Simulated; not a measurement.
# The valence band of ZnCu2SnSe4 as photoemission sees it

Wanted: projected DOS of ZnCu2SnSe4, weighted into photoemission and X-ray emission spectra, at several levels of theory.

Method: DFT, PBE, plane-wave PAW, default files, scalar-relativistic, in the first sound run; inputs show where later runs differ.

Most raw output is cut from this account.

### 1. Set-up

It takes space group I-4 (No. 82, tetragonal). The conventional cell has a = 5.771 Å, b = 5.771 Å, c = 11.480 Å, α = 90.00°, β = 90.00°, γ = 90.00°. Nearest to Sn lie 4 Se at 2.62 Å. Se has 2 Cu at 2.44 Å and 1 Zn at 2.49 Å and 1 Sn at 2.62 Å nearest. Nearest to Zn lie 4 Se at 2.49 Å. Nearest to Cu lie 4 Se at 2.44 Å. Nearest to Cu lie 4 Se at 2.44 Å. Farther neighbours and most contacts between anions are not listed.

### 2. The base run

First the ground state, then the DOS by atom and shell, which the cross sections turn into spectra. The DOS is taken on a denser mesh than the density.

Contents of input.yaml:

```yaml
crystal:
  lattice:
    - [-2.885637, 2.885637, 5.739831]
    - [2.885637, -2.885637, 5.739831]
    - [2.885637, 2.885637, -5.739831]
  atoms:
    - { symbol: Sn, position: [0.5, 0.5, 0.0] }
    - { symbol: Se, position: [0.363466, 0.889713, 0.99322] }
    - { symbol: Se, position: [0.896493, 0.370246, 0.00678] }
    - { symbol: Se, position: [0.110287, 0.103507, 0.473753] }
    - { symbol: Se, position: [0.629754, 0.636534, 0.526247] }
    - { symbol: Zn, position: [0.75, 0.25, 0.5] }
    - { symbol: Cu, position: [0.0, 0.0, 0.0] }
    - { symbol: Cu, position: [0.25, 0.75, 0.5] }
kpoints:
  mp_grid: { grid: [8, 8, 8] }
  band_path:
    path:
      - [[0.0, 0.0, 0.0], [0.0, 0.0, 0.5], [0.25, 0.25, 0.25], [0.0, 0.5, 0.0], [0.0, 0.0, 0.0], [0.5, 0.5, -0.5], [0.313187, 0.686813, -0.313187]]
      - [[-0.313187, 0.313187, 0.313187], [0.0, 0.0, 0.0]]
      - [[0.0, 0.0, 0.5], [-0.126373, 0.126373, 0.5]]
      - [[0.5, 0.5, -0.126373], [0.5, 0.5, -0.5]]
    npoints: 10
scf:
  occupations: { method: fermi_dirac, width: 0.05 }
  n_extra_bands: 20
hamiltonian:
  xc: pbe
  pseudopotentials: { kind: paw }
output:
  forces: true
  stress: true
  dos:
    projected: true
    de: 0.05
    e_range: [-36, 12]
    nscf_kmesh: { grid: [14, 14, 14] }
  fatbands: true
```

Started as:

```sh
> dft run input.yaml --threads 4 --pin off --max-ram 12288MiB --backend cpu --events-out ev --progress --plain --runs-dir out
```

The job ended after 2.5 min (4 threads of Intel Xeon Platinum 8375C at 2.90GHz (Ice Lake), shared host; peak memory 3 GiB; 9.7 min of CPU time).

Numbers from this step:

- free energy: -44473.0435 eV
- energy at zero smearing: -44473.0427 eV
- smearing term TS: 0.001600 eV
- Fermi energy: 8.262 eV
- symmetry operations: 4
- pressure: 0.1226 GPa
- zero of energy: Fermi level
- share of occupied states in no projected shell: 0.0082 of the occupied states in the window
- DOS at the Fermi level: 0.0118 states/eV/cell

Electronic bands along the path, in eV, zero at the Fermi level; # counts the bands kept:

```csv
point,#24,#25,#26,#27,#28,#29,#30,#31
Γ,-1.58,-0.40,-0.14,-0.14,-0.10,1.64,2.15,3.28
halfway,-1.45,-1.24,-0.71,-0.29,0.76,2.46,2.66,3.02
X,-0.96,-0.84,-0.64,-0.49,0.04,1.67,2.46,3.54
halfway,-0.94,-0.86,-0.70,-0.61,0.22,1.89,2.41,3.24
P,-0.89,-0.88,-0.74,-0.74,0.38,2.21,2.36,2.90
halfway,-1.21,-1.08,-0.86,-0.78,0.74,2.32,2.78,3.18
N,-1.30,-1.23,-1.16,-0.65,1.15,2.65,2.77,3.66
halfway,-1.46,-1.16,-0.61,-0.33,0.81,2.42,2.48,2.91
Γ,-1.58,-0.40,-0.14,-0.14,-0.10,1.64,2.15,3.28
halfway,-1.53,-1.05,-0.51,-0.51,0.69,1.78,2.38,2.44
M,-1.21,-1.21,-0.97,-0.97,0.76,1.71,1.71,1.92
halfway,-1.37,-1.12,-0.98,-0.87,0.85,1.82,2.08,2.43
S,-1.45,-1.20,-0.80,-0.69,1.00,2.10,2.58,3.34
jump to S0,-1.45,-1.20,-0.80,-0.69,1.00,2.10,2.58,3.34
halfway,-1.40,-1.19,-0.66,-0.53,1.02,2.64,2.78,2.86
Γ,-1.58,-0.40,-0.14,-0.14,-0.10,1.64,2.15,3.28
jump to X,-0.96,-0.84,-0.64,-0.49,0.04,1.67,2.46,3.54
halfway,-0.96,-0.85,-0.69,-0.55,0.12,1.73,2.59,3.54
R,-0.97,-0.89,-0.80,-0.69,0.32,1.89,2.90,3.37
jump to G,-0.97,-0.89,-0.80,-0.69,0.32,1.89,2.90,3.37
halfway,-1.11,-1.06,-0.99,-0.96,0.83,2.10,2.28,2.69
M,-1.21,-1.21,-0.97,-0.97,0.76,1.71,1.71,1.92
```

Of the projections kept (Sn s, Sn p, Se s, Se p, Zn s, Zn d, Cu s, Cu d, not projected), the largest for each band there; the rest of the weight can lie on other orbitals:

```csv
point,#24,#25,#26,#27,#28,#29,#30,#31
Γ,Cu d 0.82,Se p 0.26,Se p 0.57,Se p 0.57,Se p 0.57,Sn p 0.54,Se p 0.32,Sn p 0.58
X,Cu d 0.55,Cu d 0.51,Cu d 0.50,Se p 0.51,Se p 0.50,Zn s 0.32,Sn p 0.52,Sn p 0.27
P,Cu d 0.52,Cu d 0.51,Cu d 0.52,Cu d 0.49,Se p 0.59,Zn s 0.41,Sn p 0.52,Sn p 0.36
N,Cu d 0.61,Cu d 0.64,Cu d 0.62,Cu d 0.49,Se p 0.63,Sn p 0.52,Sn p 0.46,Se p 0.31
Γ,Cu d 0.82,Se p 0.26,Se p 0.57,Se p 0.57,Se p 0.57,Sn p 0.54,Se p 0.32,Sn p 0.58
M,Cu d 0.56,Cu d 0.56,Cu d 0.57,Cu d 0.57,Se p 0.58,Sn p 0.50,Sn p 0.50,Sn p 0.65
```

The DOS has structure finer than the step of the table below, so its rows give means over 1 eV, whole bins alone (the curve runs from -23.8 to 8.82 eV). Peaks (eV: height): total -22.3: 100, -7.2: 53.6, -3.5: 19.8, -2.0: 34.5; Se 4p -7.9: 4.47, -3.8: 7.17, -3.5: 11.9, -3.1: 10.5; Cu 3d -3.5: 6.99, -2.0: 32.6, -1.6: 11.2, -1.2: 7.66; Zn 3d -7.2: 50.4; Sn 5s -7.9: 6.06, -7.0: 0.733, 0.8: 0.990.

* holds the states left over by the projection beside any projected weight of its own, shared among the starred shells. DOS against E, zero at the Fermi level; means over each step; 7 of 12 lines; values in states/eV/cell:

```csv
E (eV),total,Se 4p,Cu 3d,Zn 3d,Sn 5s,Sn 5p,Cu 4s
-23,0,0,0,0,0,0,0
-22,10.00,0.0204,9.6e-5,0,0,2.7e-4,4.6e-4
-21,0,0,0,0,0,0,0
-20,0,0,0,0,0,0,0
-19,0,0,0,0,0,0,0
-18,0,0,0,0,0,0,0
-17,0,0,0,0,0,0,0
-16,0,0,0,0,0,0,0
-15,0,0,0,0,0,0,0
-14,2.42,0.0294,0.0167,0.00920,0.199,0.0491,0.171
-13,5.58,0.0160,0.0670,0.0427,0.0332,0.333,0.159
-12,0,0,0,0,0,0,0
-11,0,0,0,0,0,0,0
-10,0,0,0,0,0,0,0
-9,0,0,0,0,0,0,0
-8,2.00,0.641,0.0186,0.298,0.877,0.00124,0.00889
-7,10.0,0.424,0.0179,9.26,0.151,0.0250,0.0294
-6,1.43,0.887,0.0412,0.00903,0.00141,0.0815,0.0441
-5,4.12,2.72,0.223,0.0610,0.00709,0.336,0.505
-4,7.92,5.27,1.45,0.0821,0.0177,0.684,0.201
-3,8.53,5.03,2.95,0.167,0.0141,0.132,0.0479
-2,11.0,0.807,9.71,0.0133,0.0815,0.142,0.0354
-1,8.12,2.72,4.77,0.0262,0.0394,0.148,0.0508
0,1.15,0.603,0.394,0.00583,0.0711,0.0138,0.0104
1,1.70,0.987,0.127,0.00419,0.418,0.0229,0.0286
2,2.54,0.463,0.0434,0.00180,0.0164,0.998,0.125
3,4.51,0.983,0.0572,0.00311,0.0210,1.71,0.286
4,3.64,0.709,0.0218,0.00188,0.00771,0.454,0.697
5,5.43,0.561,0.0235,0.00210,0.00968,0.245,0.612
6,5.19,0.294,0.0163,0.00138,0.00568,0.121,0.295
7,4.85,0.196,0.0119,0.00112,0.00539,0.108,0.195
8,4.36,0.144,0.00854,8.3e-4,0.00529,0.0783,0.146
```

Simulated valence spectra by photon energy, shown to 13 eV, since a deeper line would dwarf them at some energies; the 100 % can be that line's tail at the edge; this run's widths, added to any smearing of the DOS itself: Gaussian 0.2 eV, Lorentzian 0.1 eV plus 0.03 an eV of depth. The intensity by binding energy, zero at the Fermi level; values in % of the maximum within 13 eV:

```csv
binding energy (eV),21.2 eV,100 eV,150 eV,1486.7 eV,5950 eV
-1,0.688,0.469,0.469,0.692,0.606
0,3.58,1.88,1.90,2.81,2.38
1,40.6,27.8,27.9,35.8,28.2
2,35.9,93.1,92.5,76.4,28.1
3,90.3,26.7,27.4,54.3,51.8
4,68.9,9.33,9.94,35.6,44.9
5,38.9,3.60,4.00,20.6,30.1
6,8.93,3.06,3.34,7.38,8.93
7,19.2,71.4,78.0,78.8,31.4
8,11.6,7.12,7.71,17.9,35.4
9,0.903,1.08,1.15,2.03,2.80
10,0.417,0.524,0.533,1.33,2.36
11,0.261,0.393,0.376,1.56,3.74
12,-,0.535,0.484,3.42,10.2
```

Maxima picked by a test of local sharpness, so broad peaks and shoulders can be missing; peaks within 0.45 eV of a curve's cut are left out. Valence peaks, by row, the first 40 of 41 rows:

```csv
photon energy (eV),binding energy (eV),height (% of the maximum within 13 eV),main shell,its share (%)
21.2,7.85,15.39,Se 4p,90.96
21.2,7.15,23.96,Zn 3d,56.19
21.2,5.5,34.35,Se 4p,95.32
21.2,4.95,39.81,Se 4p,94.7
21.2,3.5,100,Se 4p,92.54
21.2,3.1,97.95,Se 4p,92.6
21.2,1.9,39.3,Cu 3d,58.91
21.2,1.4,42.99,Se 4p,72.33
21.2,1.15,43.9,Se 4p,79.07
21.2,0.7,42.84,Se 4p,86.46
100,22.3,22.85,Sn 4d,99.8
100,13.3,6.703,Se 4s,83
100,7.15,91.42,Zn 3d,99.16
100,3.45,25.53,Cu 3d,91.17
100,3.05,28.3,Cu 3d,88.42
100,1.95,100,Cu 3d,99.34
150,13.3,6.044,Se 4s,82.11
150,7.15,100,Zn 3d,99.18
150,3.45,26.28,Cu 3d,87.88
150,3.05,29.11,Cu 3d,85.26
150,1.95,99.34,Cu 3d,99.2
1487,22.3,194,Sn 4d,99.84
1487,13.3,57.42,Se 4s,92.71
1487,7.8,24.16,Zn 3d,39.02
1487,7.15,100,Zn 3d,92.53
1487,5.5,19.96,Se 4p,65.14
1487,4.95,21.08,Se 4p,71
1487,3.5,56.88,Se 4p,64.61
1487,3.1,58.42,Se 4p,61.65
1487,1.95,82.28,Cu 3d,89.83
5950,22.3,126.2,Sn 4d,99.36
5950,13.3,193.8,Se 4s,95.63
5950,7.85,47.1,Sn 5s,63.69
5950,7.1,37.08,Zn 3d,53.31
5950,5.5,31.83,Se 4p,52.93
5950,4.95,30.65,Se 4p,63.29
5950,3.5,57.97,Se 4p,82.13
5950,3.1,56.16,Se 4p,83.1
5950,1.9,30.74,Cu 3d,46.97
5950,1.5,33.34,Se 4p,44.64
```

The intensity has structure finer than the step of the table below, so its rows give means over 2 eV, whole bins alone (the curve runs from -23.8 to 1.43 eV). Peaks (eV: height): Se K-beta valence -3.6: 100.0; Se K-beta valence, E along x -3.6: 99.6; Se K-beta valence, E along y -3.6: 99.6; Se K-beta valence, E along z -3.6: 101; Se L3-N1 -13.4: 99.9.

Shapes are the site's partial DOS without matrix elements, which overweights lines from ligand s bands. Table of intensity by emission energy less the core level's binding energy, zero at the Fermi level; means over each step; values in % of the unpolarised maximum:

```csv
emission energy less the core level's binding energy (eV),Se K-beta valence,"Se K-beta valence, E along x","Se K-beta valence, E along y","Se K-beta valence, E along z",Se L3-N1,Zn L-alpha,Cu L-alpha
-22,0.875,0.877,0.877,0.872,0.942,0.0991,0.0586
-20,1.00,1.00,1.00,1.00,1.36,0.133,0.0731
-18,1.28,1.28,1.28,1.28,2.78,0.189,0.0957
-16,1.80,1.80,1.80,1.78,9.34,0.297,0.141
-14,2.76,2.78,2.78,2.72,64.3,0.691,0.438
-12,4.18,4.19,4.19,4.16,32.3,1.05,0.361
-10,8.08,8.07,8.07,8.09,5.48,2.94,0.401
-8,20.2,20.3,20.3,20.1,4.30,39.2,0.861
-6,47.4,47.7,47.7,46.9,2.93,26.6,2.59
-4,91.4,91.1,91.1,92.1,2.94,3.71,20.2
-2,67.6,67.5,67.5,67.8,3.22,1.60,65.3
0,33.4,33.2,33.2,33.8,1.55,0.604,17.0
```

Sums over each group's atoms; left-over states aren't shared out by site. Site centres, by row:

```csv
group,element,shell,occupied states,centre of occupied part (eV),centre up to the window's top (eV)
Sn1,Sn,5s,1.423,-8.083,-5.462
Sn1,Sn,5p,1.942,-5.657,0.2701
Sn1,Sn,4d,9.995,-22.23,-22.22
Se2,Se,4s,7.338,-12.64,-11.43
Se2,Se,4p,19,-3.596,-2.261
Zn6,Zn,4s,0.8197,-6.517,-0.7573
Zn6,Zn,3d,9.979,-7.044,-7.026
Cu7,Cu,4s,0.6272,-6.881,0.8055
Cu7,Cu,3d,9.81,-2.114,-2.035
Cu8,Cu,4s,0.6269,-6.88,0.8778
Cu8,Cu,3d,9.813,-2.082,-2.004
```

Window up to 8.8 eV. Shell moments, by row:

```csv
element,shell,occupied states an atom,centre of occupied part (eV),rms width of occupied part (eV),centre up to the window's top (eV),rms width up to the window's top (eV)
Sn,5s,1.423,-8.083,3.089,-5.462,4.984
Sn,5p,1.942,-5.657,3.998,0.2701,4.986
Sn,4d,9.995,-22.23,0.8579,-22.22,1.008
Se,4s,1.834,-12.64,2.706,-11.43,4.953
Se,4p,4.751,-3.596,1.864,-2.261,3.328
Zn,4s,0.8197,-6.517,3.633,-0.7573,5.618
Zn,3d,9.979,-7.044,0.8735,-7.026,0.9799
Cu,4s,0.6271,-6.881,4.184,0.8418,6.183
Cu,4p*,0.2033,-2.539,1.772,6.035,2.2
Cu,3d,9.811,-2.098,1.205,-2.019,1.363
Zn,4p*,0.197,-2.481,1.648,6.044,2.176
```

The spectra weight each projected shell by its atomic cross section (Dirac–Hartree–Slater) and angular factor, for linear light with the analyser at 10° from the polarisation. Broadening, on top of any smearing of the DOS itself: a Gaussian of 0.2 eV and a Lorentzian of 0.1 eV plus 0.03 times the binding energy (full widths), Fermi edge at 300 K. Curves are cut 10 eV under the photon energy, above any shell that the free atom's threshold puts out of reach, or at the lower edge of the window: 11.2 eV at 21.2 eV, 23.8 eV at 100 eV, 23.8 eV at 150 eV, 23.8 eV at 1486.7 eV and 23.8 eV at 5950 eV. A star in tables and legends marks shells that hold the states left over by the projection (0.8 % of the filled ones), a stand-in for orbitals that the files don't project on. Dipole terms alone, which is rough above 3 keV; no background, satellites or final-state effects.

How the area divides among the shells (%):

```csv
shell,21.2 eV,100 eV,150 eV,1486.7 eV,5950 eV
Sn 5s,0.0,0.3,0.3,1.3,5.0
Sn 5p,2.2,0.1,0.1,1.0,2.2
Sn 4d,0.0,12.8,0.4,41.7,25.4
Se 4s,0.0,3.2,3.2,11.7,38.4
Se 4p,84.5,1.6,2.9,16.9,20.7
Zn 3d,3.1,27.9,33.8,10.9,2.2
Cu 4s,0.1,0.2,0.2,0.5,1.5
Cu 3d,10.0,53.8,59.1,15.4,3.0
```

The DOS is smeared over a finite mesh, so a small value at the Fermi level depends on both. At the Fermi level the DOS is 0.01 states/eV a cell, a small value.

### 3. With spin–orbit coupling

This step: DFT, PBE, plane-wave PAW, default files, with spin-orbit coupling.

Spin–orbit coupling splits and shifts levels of heavy atoms, so the bands are solved again with spinors.

Changes to input.yaml since step 2:

```diff
@@ -25,6 +25,6 @@
   occupations: { method: fermi_dirac, width: 0.05 }
-  n_extra_bands: 20
+  n_extra_bands: 40
 hamiltonian:
   xc: pbe
-  pseudopotentials: { kind: paw }
+  pseudopotentials: { kind: paw_fr }
 output:
@@ -37,2 +37,6 @@
     nscf_kmesh: { grid: [14, 14, 14] }
+    method: { smearing: { sigma: 0.08, scheme: gaussian } }
   fatbands: true
+magnetization:
+  noncollinear: true
+  spin_orbit: true
```

Wall time 18 min (4 threads); peak memory 9.8 GiB.

The run was cut off at the time limit after its SCF cycle had converged; no result of it is taken.

### 4. With a Hubbard U

This step: DFT, PBE+U, plane-wave PAW, default files, scalar-relativistic.

Semilocal functionals spread d and f electrons too much; a Hubbard U localises them.

Changes to input.yaml since step 3:

```diff
@@ -25,6 +25,7 @@
   occupations: { method: fermi_dirac, width: 0.05 }
-  n_extra_bands: 40
+  n_extra_bands: 20
 hamiltonian:
   xc: pbe
-  pseudopotentials: { kind: paw_fr }
+  pseudopotentials: { kind: paw }
+  hubbard: [{ species: Cu, l: d, u_eff: 6 }]
 output:
@@ -37,6 +38,2 @@
     nscf_kmesh: { grid: [14, 14, 14] }
-    method: { smearing: { sigma: 0.08, scheme: gaussian } }
   fatbands: true
-magnetization:
-  noncollinear: true
-  spin_orbit: true
```

Run time: 2.6 min. Hardware: 4 threads; peak memory 4.9 GiB; 10 min of CPU time.

Numbers from this step:

```
free energy                                    : -44472.2104 eV
energy at zero smearing                        : -44472.2101 eV
smearing term TS                               : 5.15e-4 eV
Fermi energy                                   : 7.786 eV
pressure                                       : 0.4463 GPa
gap on the k-mesh                              : 0.1732 eV
zero of energy                                 : valence-band maximum
share of occupied states in no projected shell : 0.0076 of the occupied states in the window
gap on the path                                : 0.1732 eV
least direct gap on the path                   : 0.1732 eV
valence top on path                            : 0 eV
```

The electronic bands at the labelled points (eV, zero at the valence-band maximum; v1 is the highest filled band, c1 the lowest empty one):

```csv
point,v4,v3,v2,v1,c1,c2,c3,c4
Γ,-2.18,-0.04,-0.04,0.00,0.17,2.25,2.76,3.86
halfway,-1.73,-1.35,-0.79,-0.21,1.27,3.06,3.27,3.62
X,-1.05,-0.85,-0.67,-0.46,0.57,2.29,3.08,4.14
halfway,-1.02,-0.86,-0.72,-0.61,0.74,2.51,3.03,3.88
P,-0.93,-0.88,-0.81,-0.74,0.88,2.80,2.98,3.56
halfway,-1.36,-1.21,-0.91,-0.84,1.26,2.92,3.38,3.78
N,-1.54,-1.42,-1.25,-0.68,1.68,3.24,3.34,4.27
halfway,-1.76,-1.40,-0.58,-0.26,1.31,3.01,3.10,3.50
Γ,-2.18,-0.04,-0.04,0.00,0.17,2.25,2.76,3.86
halfway,-1.86,-1.23,-0.46,-0.46,1.15,2.39,3.00,3.04
M,-1.32,-1.32,-1.08,-1.08,1.21,2.31,2.31,2.54
halfway,-1.58,-1.31,-1.07,-0.93,1.33,2.43,2.68,3.04
S,-1.78,-1.47,-0.84,-0.71,1.52,2.72,3.17,3.95
jump to S0,-1.78,-1.47,-0.84,-0.71,1.52,2.72,3.17,3.95
halfway,-1.66,-1.37,-0.65,-0.54,1.53,3.24,3.37,3.45
Γ,-2.18,-0.04,-0.04,0.00,0.17,2.25,2.76,3.86
jump to X,-1.05,-0.85,-0.67,-0.46,0.57,2.29,3.08,4.14
halfway,-1.05,-0.87,-0.73,-0.53,0.65,2.35,3.21,4.11
R,-1.07,-0.97,-0.83,-0.69,0.85,2.52,3.50,3.94
jump to G,-1.07,-0.97,-0.83,-0.69,0.85,2.52,3.50,3.94
halfway,-1.28,-1.21,-1.07,-1.04,1.32,2.69,2.88,3.30
M,-1.32,-1.32,-1.08,-1.08,1.21,2.31,2.31,2.54
```

Of the projections kept (Sn s, Sn p, Se s, Se p, Zn s, Zn d, Cu s, Cu d, not projected), the largest for each band there; the rest of the weight can lie on other orbitals:

```csv
point,v4,v3,v2,v1,c1,c2,c3,c4
Γ,Se p 0.77,Se p 0.80,Se p 0.80,Se p 0.80,Se p 0.31,Sn p 0.55,Se p 0.32,Sn p 0.58
X,Se p 0.74,Se p 0.79,Se p 0.77,Se p 0.79,Se p 0.54,Zn s 0.33,Sn p 0.54,Sn p 0.45
P,Se p 0.75,Se p 0.80,Se p 0.72,Se p 0.78,Se p 0.63,Zn s 0.41,Sn p 0.54,Sn p 0.39
N,Se p 0.69,Se p 0.72,Se p 0.77,Se p 0.72,Se p 0.64,Sn p 0.53,Sn p 0.46,Sn p 0.33
Γ,Se p 0.77,Se p 0.80,Se p 0.80,Se p 0.80,Se p 0.31,Sn p 0.55,Se p 0.32,Sn p 0.58
M,Se p 0.74,Se p 0.74,Se p 0.76,Se p 0.76,Se p 0.62,Sn p 0.51,Sn p 0.51,Sn p 0.65
```

The path shows a direct gap of 0.17 eV (valence top at Γ, conduction bottom at Γ).

(Part 1 of 3 ends here.)

[Logs are printed without paths, hosts, clocks, repeated set-up lines and the standing remarks that a program may print on its own settings, such as how far it seeks lower states.]

[Hosts, paths, dates, database ids (printed as entryN), source tags and the programs' standing remarks are cut or masked in the printed files.]

[Maps of the electrostatic potential energy from the program leave out the sawtooth potential of an applied field or a dipole correction, so their vacuum need not be flat; work functions include it.]

[Peak lists hold at most the 14 tallest peaks of each spectrum; further lines can be left out.]
